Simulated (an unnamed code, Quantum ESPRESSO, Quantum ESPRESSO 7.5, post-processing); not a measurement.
# Gate doping of W2COS MXene, 1 layer

Wanted: induced charge and band edges of W2COS MXene, 1 layer beside a charged plate.

Main program and level: Quantum ESPRESSO 7.5; plane-wave DFT, PBE, GBRV ultrasoft pseudopotentials (geometry by the unnamed code with PAW datasets; geometry under PBE).

Report form: the programs' logs are mostly left out.

**1. The structure**

The cell holds 5 atoms: 1 S, 2 W, 1 C and 1 O. Its edges and angles: a = 3.125 Å, b = 3.125 Å, c = 27.317 Å, α = 90.0°, β = 90.0°, γ = 120.0°. It derives from W2COS. Vacuum lies along c.

**2. Geometry from the unnamed code**

A relaxation in the unnamed code fixes the structure of this slab for the runs on it.

input.yaml

```yaml
crystal:
  lattice:
    - [3.125408, 0.0, 0.0]
    - [-1.562704, 2.7066827252, 0.0]
    - [0.0, 0.0, 27.3172382404]
  atoms:
    - { symbol: S, position: [0.3333333333, 0.6666666667, 0.4026761382] }
    - { symbol: W, position: [0.6666666667, 0.3333333333, 0.4664395283] }
    - { symbol: C, position: [0.0, 0.0, 0.511583284] }
    - { symbol: W, position: [0.3333333333, 0.6666666667, 0.5567270397] }
    - { symbol: O, position: [0.6666666667, 0.3333333333, 0.5973238618] }
kpoints:
  mp_grid: { grid: [12, 12, 1] }
hamiltonian:
  xc: pbe
scf:
  occupations: { method: fermi_dirac, width: 0.05 }
  convergence: { dr2_threshold: 1.0e-08 }
efield:
  axis: 3
  dipole_correction: true
  ramp_position: 0.97
  ramp_width: 0.04
relax:
  f_tol: 0.01
  cell: { fix: [c, alpha, beta] }
output:
  write_potential: true
  write_density: true
  volumetric_format: npy
```

Run with:

```
> dft run input.yaml --threads 4 --pin off --max-ram 8192MiB --backend cpu --events-out ev --progress --plain --runs-dir out
```

It took 27 s on 4 threads of Arm Neoverse V1, shared host; peak memory 0.58 GiB.

Relaxation path:

| step | energy less that of the first step (eV) | largest force component (eV/Å) | pressure (GPa) | volume (Å³) |
| --- | --- | --- | --- | --- |
| 1 | 0.0000 | 1.8516 | -2.54 | 231.09 |
| 2 | -0.3545 | 0.3671 | 1.40 | 233.39 |
| 3 | -0.3557 | 0.6404 | 0.42 | 242.55 |
| 4 | -0.3819 | 0.2756 | -0.51 | 240.26 |
| 5 | -0.3859 | 0.0988 | 0.01 | 239.31 |
| 6 | -0.3857 | 0.1111 | 0.03 | 239.40 |
| 7 | -0.3861 | 0.0013 | -0.01 | 239.34 |
| 8* | -0.3917 | 0.0016 | 0.03 | 239.34 |

Relaxation steps marked * repeat the geometry before them on a plane-wave basis chosen anew for their cell, so energy and pressure can jump there. Relaxation step 6 was tried and not accepted.

Forces are held to the 6 operations that the run works with; a distortion that breaks them can't arise in this run.

| cell as run | before | after | change |
| --- | --- | --- | --- |
| a (Å) | 3.125 | 3.181 | +1.8 % |
| b (Å) | 3.125 | 3.181 | +1.8 % |

The atoms that moved most (Å, along periodic axes as changes of fractional coordinates times the final cell, across vacuum about the mean position):

| atom | dx | dy | dz | length |
| --- | --- | --- | --- | --- |
| S1 | 0.000 | 0.000 | 0.208 | 0.208 |
| O5 | 0.000 | 0.000 | -0.166 | 0.166 |
| W4 | 0.000 | 0.000 | -0.163 | 0.163 |
| W2 | 0.000 | 0.000 | 0.117 | 0.117 |

The relaxed structure:

```cif
data_structure
_symmetry_space_group_name_H-M 'P 1'
_symmetry_Int_Tables_number 1
_cell_length_a 3.1807
_cell_length_b 3.1807
_cell_length_c 27.3172
_cell_angle_alpha 90.000
_cell_angle_beta 90.000
_cell_angle_gamma 120.000
_cell_volume 239.34
loop_
_atom_site_label
_atom_site_type_symbol
_atom_site_fract_x
_atom_site_fract_y
_atom_site_fract_z
_atom_site_occupancy
S1 S 0.33333 0.66667 0.41031 1
W2 W 0.66667 0.33333 0.47074 1
C3 C 0.00000 0.00000 0.51166 1
W4 W 0.33333 0.66667 0.55078 1
O5 O 0.66667 0.33333 0.59126 1
```

Read from the output:

| Quantity | Value |
| --- | --- |
| free energy | -22490.3787 eV |
| energy at zero smearing | -22490.3734 eV |
| smearing term TS | 0.01062 eV |
| Fermi energy | 0.3293 eV |
| symmetry operations | 6 |
| work function of the upper face | 5.752 eV |
| work function of the lower face | 4.944 eV |
| dipole along the normal | -0.03913 e·Å |

**3. Self-consistent run: neutral sheet, no gate**

The neutral sheet is the reference for densities and bands.

Level of this step: plane-wave DFT, PBE, GBRV ultrasoft pseudopotentials (Quantum ESPRESSO 7.5).

g0.in

```
&control
  prefix = 'g0'
  outdir = './out'
  pseudo_dir = './pseudo'
  calculation = 'scf'
  tprnfor = .true.
  tefield = .true.
  dipfield = .true.
/
&system
  ibrav = 0
  nat = 5
  ntyp = 4
  ecutwfc = 40
  ecutrho = 200
  occupations = 'smearing'
  smearing = 'fd'
  degauss = 0.004
  edir = 3
  emaxpos = 0.20032
  eopreg = 0.01
  eamp = 0.0
  nbnd = 28
/
&electrons
  conv_thr = 1e-07
  mixing_beta = 0.4
  electron_maxstep = 120
  mixing_mode = 'local-TF'
/
ATOMIC_SPECIES
  S   32.0600  s_pbe_v1.4.uspp.F.UPF
  W   183.8400  w_pbe_v1.2.uspp.F.UPF
  C   12.0110  c_pbe_v1.2.uspp.F.UPF
  O   15.9990  o_pbe_v1.2.uspp.F.UPF
CELL_PARAMETERS angstrom
  3.18072057609168 -0.00000000000000 0.00000000000000
  -1.59036028804584 2.75458482123527 0.00000000000000
  0.00000000000000 0.00000000000000 27.31723824040000
ATOMIC_POSITIONS crystal
  S   0.333333333333 0.666666666667 0.410308634172
  W   0.666666666667 0.333333333333 0.470740074614
  C   0.000000000000 0.000000000000 0.511661961076
  W   0.333333333333 0.666666666667 0.550775522765
  O   0.666666666667 0.333333333333 0.591263659373
K_POINTS automatic
  12 12 1 0 0 0
```

Run with:

```
> OMP_NUM_THREADS=1 mpirun -n 4 pw.x -nk 4 -in g0.in > g0.out
```

This step gave:

| Quantity | Value |
| --- | --- |
| free energy | -5254.7373 eV |
| energy at zero smearing | -5254.7309 eV |
| Fermi energy | 0.1627 eV |
| dipole along the normal | -0.03933 e·Å |
| valence top, on the run's zero | 0.5534 eV |
| conduction bottom, on the run's zero | -0.8748 eV |

By band count these two levels touch or overlap: there is no gap, and they are no band edges.

The run needed 22 iterations to bring the estimated error under 1e-07 Ry.

**4. Valence density**

The density shows how far the electrons spill into the vacuum.

g0.rho.in

```
&inputpp
  prefix = 'g0'
  outdir = './out'
  filplot = 'g0.rho.dat'
  plot_num = 0
/
```

Run with:

```
> OMP_NUM_THREADS=1 mpirun -n 4 pp.x -in g0.rho.in > g0.rho.out
```

Read from the output:

```
electrons by integration : 44.00 e
```

Mean over planes. Valence density, planar mean against z:

z (Å), valence density, planar mean (e/Å³) and a bar:
```
        8       0.00 
        9       0.00 
       10       0.06 ##
       11       0.41 ##########
       12       0.48 ############
       13       1.18 ##############################
       14       0.66 #################
       15       1.16 #############################
       16       0.86 ######################
       17       0.09 ##
       18       0.00 
       19       0.00
```

Valence density in the ca plane at fractional y = 0.333, with atoms of W and O within 0.2 Å of it. It is the smooth field of the valence electrons, not physical close to the nuclei.

Ten steps, logarithmic in the rise over the least value, from '0' (0.0 e/Å³) to '9' (6.3 e/Å³), each cell a mean:
```
00000000000001223346776443345654200000000000
00000000000000122358998533347996310000000000
00000000000000112359659633348997410000000000
00000000000000122358998533346886310000000000
00000000000001233445675444444553100000000000
00000000000001344443444445554321000000000000
00000000000002345443334455554211000000000000
00000000000001244444444444544321000000000000
```
Columns run along c (16.0 Å, from fractional 0.20 to 0.78 of the cell), rows up along a (3.2 Å). Atoms in or near the plane, at fractional coordinates: W at (0.47, 0.67), O at (0.59, 0.67).

**5. Electrostatic potential**

The neutral sheet's potential is written as the reference.

g0.pot.in

```
&inputpp
  prefix = 'g0'
  outdir = './out'
  filplot = 'g0.pot.dat'
  plot_num = 11
/
```

Run with:

```
> OMP_NUM_THREADS=1 mpirun -n 4 pp.x -in g0.pot.in > g0.pot.out
```

**6. Band structure: neutral sheet, no gate**

The density is frozen and the levels are solved along a path.

g0.bands.in is the input of step 3 with these lines changed:

```diff
@@ -1,7 +1,6 @@
 &control
-  prefix = 'g0'
+  prefix = 'g0.bands'
   outdir = './out'
   pseudo_dir = './pseudo'
-  calculation = 'scf'
-  tprnfor = .true.
+  calculation = 'bands'
   tefield = .true.
@@ -45,3 +44,7 @@
   O   0.666666666667 0.333333333333 0.591263659373
-K_POINTS automatic
-  12 12 1 0 0 0
+K_POINTS crystal_b
+4
+  0.0000000000 0.0000000000 0.0000000000 14
+  0.5000000000 0.0000000000 0.0000000000 14
+  0.3333333333 0.3333333333 0.0000000000 14
+  0.0000000000 0.0000000000 0.0000000000 1
```

Run with:

```
> cp -r out/g0.save out/g0.bands.save
> cp out/g0.xml out/g0.bands.xml
> OMP_NUM_THREADS=1 mpirun -n 4 pw.x -nk 4 -in g0.bands.in > g0.bands.out
```

This step gave:

```
valence top, on the run's zero       : 0.5502 eV
conduction bottom, on the run's zero : -0.8775 eV
```

Band numbers count within the set of bands kept for display. Electronic bands along the path, in eV, zero at the Fermi level; # counts the bands kept:

| point | #8 | #9 | #10 | #11 | #12 | #13 | #14 | #15 |
| --- | --- | --- | --- | --- | --- | --- | --- | --- |
| Γ | -2.61 | -2.61 | -1.28 | -1.28 | -1.04 | 0.64 | 0.64 | 1.10 |
| halfway | -2.97 | -2.80 | -2.67 | -0.65 | 0.12 | 0.87 | 1.71 | 1.74 |
| M | -3.35 | -2.82 | -2.48 | 0.39 | 0.57 | 1.39 | 1.56 | 1.88 |
| halfway | -4.06 | -3.57 | -1.77 | -0.01 | 0.25 | 1.43 | 1.79 | 2.30 |
| K | -4.48 | -4.36 | -0.90 | -0.66 | -0.34 | 1.39 | 1.91 | 2.25 |
| halfway | -3.44 | -3.07 | -1.85 | -1.33 | 0.69 | 1.27 | 1.65 | 1.77 |
| Γ | -2.61 | -2.61 | -1.28 | -1.28 | -1.04 | 0.64 | 0.64 | 1.10 |

By band count these two levels touch or overlap: there is no gap, and they are no band edges.

**7. SCF with pw.x: charge -0.0338 e against a gate**

gate = .true. adds a charged plate at zgate that balances tot_charge; a barrier (block_1 to block_2, block_height) keeps the electrons off it, and dipfield leaves the far side free of field. Negative tot_charge adds electrons. The total energies that the log prints beside a gate are not used here.

g1.in is the input of step 3 with these lines changed:

```diff
@@ -1,3 +1,3 @@
 &control
-  prefix = 'g0'
+  prefix = 'g1'
   outdir = './out'
@@ -8,2 +8,3 @@
   dipfield = .true.
+  gate = .true.
 /
@@ -22,2 +23,8 @@
   eamp = 0.0
+  zgate = 0.21232
+  block = .true.
+  block_1 = 0.139106
+  block_2 = 0.285534
+  block_height = 2.0
+  tot_charge = -0.0338
   nbnd = 28
@@ -29,2 +36,3 @@
   mixing_mode = 'local-TF'
+  startingpot = 'file'
 /
```

Run with:

```
> cp -r out/g0.save out/g1.save
> OMP_NUM_THREADS=1 mpirun -n 4 pw.x -nk 4 -in g1.in > g1.out
```

Read from the output:

* Fermi energy: 0.4623 eV

The run needed 17 iterations to bring the estimated error under 1e-07 Ry.

**8. Density by pp.x**

g1.rho.in

```
&inputpp
  prefix = 'g1'
  outdir = './out'
  filplot = 'g1.rho.dat'
  plot_num = 0
/
```

Run with:

```
> OMP_NUM_THREADS=1 mpirun -n 4 pp.x -in g1.rho.in > g1.rho.out
```

Read from the output:

| Quantity | Value |
| --- | --- |
| electrons by integration | 44.03 e |

The density integrates to 44.034 electrons, as the 44.03 of the input ask.

**9. Electrostatic potential**

The potential should show the barrier, the kink at the plate, the step of the dipole correction and a flat far side.

g1.pot.in

```
&inputpp
  prefix = 'g1'
  outdir = './out'
  filplot = 'g1.pot.dat'
  plot_num = 11
/
```

Run with:

```
> OMP_NUM_THREADS=1 mpirun -n 4 pp.x -in g1.pot.in > g1.pot.out
```

Electrostatic potential energy of an electron, with the sawtooth; zero at the Fermi level. Potential energy, planar mean against z:

| z (Å) | potential energy, planar mean (eV) |
| --- | --- |
| 0 | 5.74 |
| 1 | 5.74 |
| 2 | 5.74 |
| 3 | 5.74 |
| 4 | 25.3 |
| 5 | 33.0 |
| 6 | 29.2 |
| 7 | 29.9 |
| 8 | 3.35 |
| 9 | 4.00 |
| 10 | 3.52 |
| 11 | -11.9 |
| 12 | -6.40 |
| 13 | -13.5 |
| 14 | -12.8 |
| 15 | -13.9 |
| 16 | -9.86 |
| 17 | 4.58 |
| 18 | 5.71 |
| 19 | 5.74 |
| 20 | 5.74 |
| 21 | 5.74 |
| 22 | 5.74 |
| 23 | 5.74 |
| 24 | 5.74 |
| 25 | 5.74 |
| 26 | 5.74 |
| 27 | 5.74 |

**10. Induced charge**

The planar mean oscillates, so the rows of the table below give means over windows of 1.14 Å about each position, cut where the curve ends. Its maxima inside the range that stand out by 2 % of the span (Å: e/Å³): 10.2: 0.00263, 12.9: 8.2e-4, 13.9: 1.6e-4, 15.0: 1.9e-4. Its minima: 12.2: -6.4e-4, 13.3: -9.5e-5, 14.6: -1.5e-4, 16.2: -9.8e-5.

Table of planar mean by z; means over each step:

z (Å), planar mean (e/Å³) and a bar from the least value:
```
     5.13    0.00000 ##
     6.27    0.00000 ##
     7.41   -0.00001 ##
     8.55    0.00020 ######
     9.69    0.00163 ##############################
    10.83    0.00143 ###########################
    11.97   -0.00014 
    13.11    0.00026 #######
    14.25    0.00000 ##
    15.39    0.00005 ###
    16.53   -0.00003 ##
    17.67    0.00000 ##
    18.81    0.00000 ##
```

The running integral, electrons below z by z:

| z (Å) | running integral, electrons below z (e/Å²) |
| --- | --- |
| 6 | -1.5e-7 |
| 7 | -2.3e-6 |
| 8 | -9.8e-6 |
| 9 | 1.8e-4 |
| 10 | 0.00155 |
| 11 | 0.00344 |
| 12 | 0.00378 |
| 13 | 0.00381 |
| 14 | 0.00388 |
| 15 | 0.00386 |
| 16 | 0.00388 |
| 17 | 0.00386 |
| 18 | 0.00386 |
| 19 | 0.00386 |
| 20 | 0.00386 |
| 21 | 0.00386 |
| 22 | 0.00386 |
| 23 | 0.00386 |
| 24 | 0.00386 |
| 25 | 0.00386 |
| 26 | 0.00386 |
| 27 | 0.00386 |

**11. SCF with pw.x: charge 0.0338 e against a gate**

g2.in is the input of step 7 with these lines changed:

```diff
@@ -1,3 +1,3 @@
 &control
-  prefix = 'g1'
+  prefix = 'g2'
   outdir = './out'
@@ -28,3 +28,3 @@
   block_height = 2.0
-  tot_charge = -0.0338
+  tot_charge = 0.0338
   nbnd = 28
```

Run with:

```
> cp -r out/g1.save out/g2.save
> OMP_NUM_THREADS=1 mpirun -n 4 pw.x -nk 4 -in g2.in > g2.out
```

Read from the output:

| Property | Result |
| --- | --- |
| Fermi energy | -0.1469 eV |

**12. Density by pp.x**

g2.rho.in

```
&inputpp
  prefix = 'g2'
  outdir = './out'
  filplot = 'g2.rho.dat'
  plot_num = 0
/
```

Run with:

```
> OMP_NUM_THREADS=1 mpirun -n 4 pp.x -in g2.rho.in > g2.rho.out
```

This step gave:

- electrons by integration: 43.97 e

**13. Potential by pp.x**

plot_num = 11 writes the bare and Hartree potential. It leaves out exchange and correlation, which fade slowly, so it flattens close to the surface.

g2.pot.in

```
&inputpp
  prefix = 'g2'
  outdir = './out'
  filplot = 'g2.pot.dat'
  plot_num = 11
/
```

Run with:

```
> OMP_NUM_THREADS=1 mpirun -n 4 pp.x -in g2.pot.in > g2.pot.out
```

**14. Bands along a path: charge 0.0338 e against a gate**

g2.bands.in is the input of step 6 with these lines changed:

```diff
@@ -1,3 +1,3 @@
 &control
-  prefix = 'g0.bands'
+  prefix = 'g2.bands'
   outdir = './out'
@@ -7,2 +7,3 @@
   dipfield = .true.
+  gate = .true.
 /
@@ -21,2 +22,8 @@
   eamp = 0.0
+  zgate = 0.21232
+  block = .true.
+  block_1 = 0.139106
+  block_2 = 0.285534
+  block_height = 2.0
+  tot_charge = 0.0338
   nbnd = 28
```

Run with:

```
> cp -r out/g2.save out/g2.bands.save
> cp out/g2.xml out/g2.bands.xml
> OMP_NUM_THREADS=1 mpirun -n 4 pw.x -nk 4 -in g2.bands.in > g2.bands.out
```

Numbers from this step:

```
valence top, on the run's zero       : 0.2689 eV
conduction bottom, on the run's zero : -1.149 eV
```

Band numbers count within the set of bands kept for display. Electronic bands along the path, in eV, zero at the Fermi level; # counts the bands kept:

| point | #8 | #9 | #10 | #11 | #12 | #13 | #14 | #15 |
| --- | --- | --- | --- | --- | --- | --- | --- | --- |
| Γ | -2.58 | -2.58 | -1.22 | -1.22 | -1.00 | 0.67 | 0.67 | 1.14 |
| halfway | -2.89 | -2.74 | -2.63 | -0.62 | 0.18 | 0.91 | 1.77 | 1.77 |
| M | -3.24 | -2.78 | -2.41 | 0.42 | 0.60 | 1.42 | 1.59 | 1.92 |
| halfway | -4.01 | -3.48 | -1.72 | 0.03 | 0.29 | 1.47 | 1.82 | 2.35 |
| K | -4.43 | -4.26 | -0.86 | -0.61 | -0.31 | 1.44 | 1.94 | 2.31 |
| halfway | -3.40 | -2.99 | -1.81 | -1.28 | 0.73 | 1.31 | 1.70 | 1.82 |
| Γ | -2.58 | -2.58 | -1.22 | -1.22 | -1.00 | 0.67 | 0.67 | 1.14 |

By band count these two levels touch or overlap: there is no gap, and they are no band edges.

**15. Induced charge**

The planar mean oscillates, so the rows of the table below give means over windows of 1.25 Å about each position, cut where the curve ends. Its maxima inside the range that stand out by 2 % of the span (Å: e/Å³): 12.2: 6.5e-4, 13.3: 1.0e-4, 14.6: 1.5e-4, 16.2: 1.0e-4. Its minima: 10.2: -0.00261, 12.9: -7.8e-4, 13.9: -1.4e-4, 15.0: -2.0e-4.

Table of planar mean by z; means over each step:

| z (Å) | planar mean (e/Å³) |
| --- | --- |
| 5.62 | -2.0e-7 |
| 6.88 | -6.3e-6 |
| 8.12 | -9.2e-5 |
| 9.38 | -0.00102 |
| 10.62 | -0.00177 |
| 11.88 | 2.8e-5 |
| 13.12 | -2.2e-4 |
| 14.38 | 6.6e-7 |
| 15.62 | -1.7e-5 |
| 16.88 | 9.2e-6 |
| 18.12 | -1.4e-6 |
| 19.38 | -5.3e-8 |

Running integral, electrons below z against z:

| z (Å) | running integral, electrons below z (e/Å²) |
| --- | --- |
| 6 | -1.5e-7 |
| 7 | -2.4e-6 |
| 8 | -3.0e-5 |
| 9 | -2.3e-4 |
| 10 | -0.00152 |
| 11 | -0.00345 |
| 12 | -0.00381 |
| 13 | -0.00382 |
| 14 | -0.00389 |
| 15 | -0.00386 |
| 16 | -0.00388 |
| 17 | -0.00385 |
| 18 | -0.00386 |
| 19 | -0.00386 |
| 20 | -0.00386 |
| 21 | -0.00386 |
| 22 | -0.00386 |
| 23 | -0.00386 |
| 24 | -0.00386 |
| 25 | -0.00386 |
| 26 | -0.00386 |
| 27 | -0.00386 |

**16. Ground state: charge -0.0846 e against a gate**

g3.in is the input of step 11 with these lines changed:

```diff
@@ -1,3 +1,3 @@
 &control
-  prefix = 'g2'
+  prefix = 'g3'
   outdir = './out'
@@ -28,3 +28,3 @@
   block_height = 2.0
-  tot_charge = 0.0338
+  tot_charge = -0.0846
   nbnd = 28
```

Run with:

```
> cp -r out/g2.save out/g3.save
> OMP_NUM_THREADS=1 mpirun -n 4 pw.x -nk 4 -in g3.in > g3.out
```

This step gave:

* Fermi energy: 0.8788 eV

**17. Density by pp.x**

g3.rho.in

```
&inputpp
  prefix = 'g3'
  outdir = './out'
  filplot = 'g3.rho.dat'
  plot_num = 0
/
```

Run with:

```
> OMP_NUM_THREADS=1 mpirun -n 4 pp.x -in g3.rho.in > g3.rho.out
```

Read from the output:

| Item | Value |
| --- | --- |
| electrons by integration | 44.08 e |

**18. Electrostatic potential**

g3.pot.in

```
&inputpp
  prefix = 'g3'
  outdir = './out'
  filplot = 'g3.pot.dat'
  plot_num = 11
/
```

Run with:

```
> OMP_NUM_THREADS=1 mpirun -n 4 pp.x -in g3.pot.in > g3.pot.out
```

Each curve counts from the Fermi level of its own run.

The runs together. Table of potential energy by z:

| z (Å) | 3.9×10¹³ electrons per cm² (eV) | 3.9×10¹³ holes per cm² (eV) | 9.7×10¹³ electrons per cm² (eV) |
| --- | --- | --- | --- |
| 0 | 5.74 | 5.79 | 5.73 |
| 1 | 5.74 | 5.79 | 5.73 |
| 2 | 5.74 | 5.79 | 5.73 |
| 3 | 5.74 | 5.79 | 5.73 |
| 4 | 25.3 | 25.4 | 25.3 |
| 5 | 33.0 | 33.0 | 32.9 |
| 6 | 29.2 | 35.1 | 24.8 |
| 7 | 29.9 | 34.4 | 26.6 |
| 8 | 3.35 | 6.53 | 1.13 |
| 9 | 4.00 | 5.80 | 2.79 |
| 10 | 3.52 | 4.15 | 3.13 |
| 11 | -11.9 | -11.7 | -12.0 |
| 12 | -6.40 | -6.28 | -6.46 |
| 13 | -13.5 | -13.5 | -13.5 |
| 14 | -12.8 | -12.8 | -12.9 |
| 15 | -13.9 | -13.9 | -13.9 |
| 16 | -9.86 | -9.82 | -9.88 |
| 17 | 4.58 | 4.63 | 4.57 |
| 18 | 5.71 | 5.75 | 5.69 |
| 19 | 5.74 | 5.78 | 5.72 |
| 20 | 5.74 | 5.79 | 5.72 |
| 21 | 5.74 | 5.79 | 5.73 |
| 22 | 5.74 | 5.79 | 5.73 |
| 23 | 5.74 | 5.79 | 5.73 |
| 24 | 5.74 | 5.79 | 5.73 |
| 25 | 5.74 | 5.79 | 5.73 |
| 26 | 5.74 | 5.79 | 5.73 |
| 27 | 5.74 | 5.79 | 5.73 |

(Part 1 of 2 ends here.)

[Logs are printed without paths, hosts, clocks, repeated set-up lines and the standing remarks that a program may print on its own settings, such as how far it seeks lower states.]

[Hosts, paths, dates, database ids (printed as entryN), source tags and the programs' standing remarks are cut or masked in the printed files.]

[Maps of the electrostatic potential energy from the unnamed code leave out the sawtooth potential of an applied field or a dipole correction, so their vacuum need not be flat; planar profiles and work functions include it.]
